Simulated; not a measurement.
# Random alloy of the monoclinic HfO2-TiO2 line, x = 0.5 (96 atoms), relaxed: mesh and functional compared

Which bonds does the relaxation leave, and how do the Kohn-Sham gap, forces and pressure change with k-mesh and functional?

Calculated with an electronic-structure code: Kohn-Sham DFT, PBE, PAW (set soft_2), plane waves; cutoff 420 eV, k-mesh 2×2×2, fermi-dirac smearing of 0.025 eV.

**The cell**

The cell holds 96 atoms: 16 Ti, 16 Hf and 64 O. Its edges and angles: a = 10.023 Å, b = 10.120 Å, c = 10.374 Å, α = 90.0°, β = 99.6°, γ = 90.0°. It derives from HfO2 (monoclinic HfO2-TiO2) and TiO2, repeated 2×2×2. Monoclinic HfO2-TiO2: 96 atoms, 16 of 32 Hf sites given to Ti at random, cell and internal coordinates interpolated linearly between the end members (Vegard's rule); not relaxed, displaced by a Gaussian of 0.02 Å. Lattice constants are starting values near those of PBE.

Cell and atoms were relaxed with PBE. The walk converged after 10 steps by the program's count, with a largest force component of 0.00547 eV/Å; it began at an r.m.s. force component of 0.84 eV/Å. The edges went from 10.023, 10.120, 10.374 to 10.104, 10.124, 10.618 Å, and the volume from 10.808 to 11.129 Å³ an atom (+3.0 %).

The input of the reference single point:

```yaml
crystal:
  lattice:
    - [10.10357, -0.04944, -0.08085]
    - [-0.04992, 10.124, -0.0231]
    - [-1.82647, -0.01482, 10.46012]
  atoms:
    - { symbol: Ti, position: [0.13372, 0.02833, 0.10572] }
    - { symbol: Hf, position: [0.37051, 0.2738, 0.14761] }
    - { symbol: Hf, position: [0.36787, 0.48161, 0.39997] }
    - { symbol: Hf, position: [0.14349, 0.22048, 0.35623] }
    [... 90 atom lines left out ...]
    - { symbol: O, position: [0.75477, 0.60973, 0.7963] }
    - { symbol: O, position: [0.71242, 0.87511, 0.96935] }
kpoints:
  mp_grid: { grid: [2, 2, 2] }
hamiltonian:
  xc: pbe
scf:
  occupations: { method: fermi_dirac, width: 0.025 }
output:
  forces: true
  stress: true
  populations: true
  dos:
    method: { smearing: { sigma: 0.08 } }
    de: 0.05
    projected: { site_lists: { Hf: [Hf], O: [O], Ti: [Ti] } }
  eigenvalues: true
  write_density: true
  write_potential: true
  volumetric_format: npy
```

**Bonds after relaxation**

Bonds by pair of elements; cutoffs follow the first minimum of g(r), held within bounds set by covalent radii, and pairs that aren't listed don't count as bonded:

| pair A-B | cutoff (Å) | bonds | mean length (Å) | spread (Å) | shortest (Å) | B about A | A about B |
| --- | --- | --- | --- | --- | --- | --- | --- |
| O-Hf | 2.82 | 112 | 2.15 | 0.092 | 2.01 | 1.75 | 7 |
| O-Ti | 3.01 | 112 | 2.10 | 0.237 | 1.82 | 1.75 | 7 |

How many atoms have how many bonded neighbours:

| element | mean | 3 | 4 | 7 |
| --- | --- | --- | --- | --- |
| Hf | 7 | 0 | 0 | 16 |
| O | 3.5 | 32 | 32 | 0 |
| Ti | 7 | 0 | 0 | 16 |

**Levels of theory**

Single points at the relaxed geometry:

| functional | k-mesh | Kohn-Sham gap (eV) | pressure (GPa) | r.m.s. force component (eV/Å) | SCF cycles | time |
| --- | --- | --- | --- | --- | --- | --- |
| PBE | 2×2×2 | 2.747 | 0.01 | 0.002 | 11 | 12 s |
| PBE | 3×3×3 | 2.748 | 0.01 | 0.002 | 11 | 17 s |
| PBE | 1×1×1 | 2.751 | 0.05 | 0.009 | 11 | 4.6 s |
| HSE06 | 1×1×1 | 4.334 | -6.75 | 0.137 | 29 | 54 s |
| r2SCAN | 2×2×2 | 3.112 | -5.43 | 0.050 | 11 | 10 s |
| PBEsol | 2×2×2 | 2.721 | -7.08 | 0.048 | 12 | 7.5 s |

The gap is that between the highest filled and lowest empty Kohn-Sham level on the run's k-points. Cutoffs: 420 eV for PBE, HSE06 and PBEsol; 500 eV for r2SCAN.

**Findings**

The Kohn-Sham gap is 2.75 eV with PBE on the 2×2×2 mesh and 2.75 eV on 3×3×3. On the 1×1×1 mesh HSE06 changes the gap by +1.58 eV against PBE. Carrying that shift over to the 3×3×3 mesh gives 2.75 + 1.58 = 4.33 eV, an estimate that takes the shift to be alike at all k-points. On the reference's mesh the gap changes with r2SCAN by +0.36 eV and PBEsol by -0.03 eV. Against the reference the pressure changes with r2SCAN by -5.4 GPa and PBEsol by -7.1 GPa; a negative change means a smaller volume than PBE would take. The denser mesh moves the energy by -0.0 meV/atom and the pressure by -0.00 GPa.

Limits: All single points share the geometry relaxed with PBE. One random arrangement of the atoms on their sites. Spin–orbit coupling is left out, which matters for the levels of the heavy elements. In some runs the program notes that the exchange threshold is loose for the stress and the SCF threshold is loose for the stress.

Wall times in the study that this comes from, which may hold more runs than are used here (HfTiO4, 96 atoms), all on 1 × NVIDIA H100 80GB HBM3 with 6 threads of AMD EPYC 7R13 (Zen 3), shared host:

| run | level | k-mesh | cutoff | wall time |
| --- | --- | --- | --- | --- |
| SCF | PBE | 2×2×2 | 420 eV | 6.9 s |
| cell relaxation | PBE | 2×2×2 | 420 eV | 51 s |
| SCF and DOS | PBE | 2×2×2 | 420 eV | 12 s |
| SCF and DOS | PBE | 3×3×3 | 420 eV | 17 s |
| SCF and DOS | PBE | 1×1×1 | 420 eV | 4.6 s |
| SCF and DOS | HSE06 | 1×1×1 | 420 eV | 54 s |
| SCF and DOS | r2SCAN | 2×2×2 | 500 eV | 10 s |
| SCF and DOS | PBEsol | 2×2×2 | 420 eV | 7.5 s |

[Logs are printed without paths, hosts, clocks, repeated set-up lines and the standing remarks that a program may print on its own settings, such as how far it seeks lower states.]

[Hosts, paths, dates, database ids (printed as entryN), source tags and the programs' standing remarks are cut or masked in the printed files.]
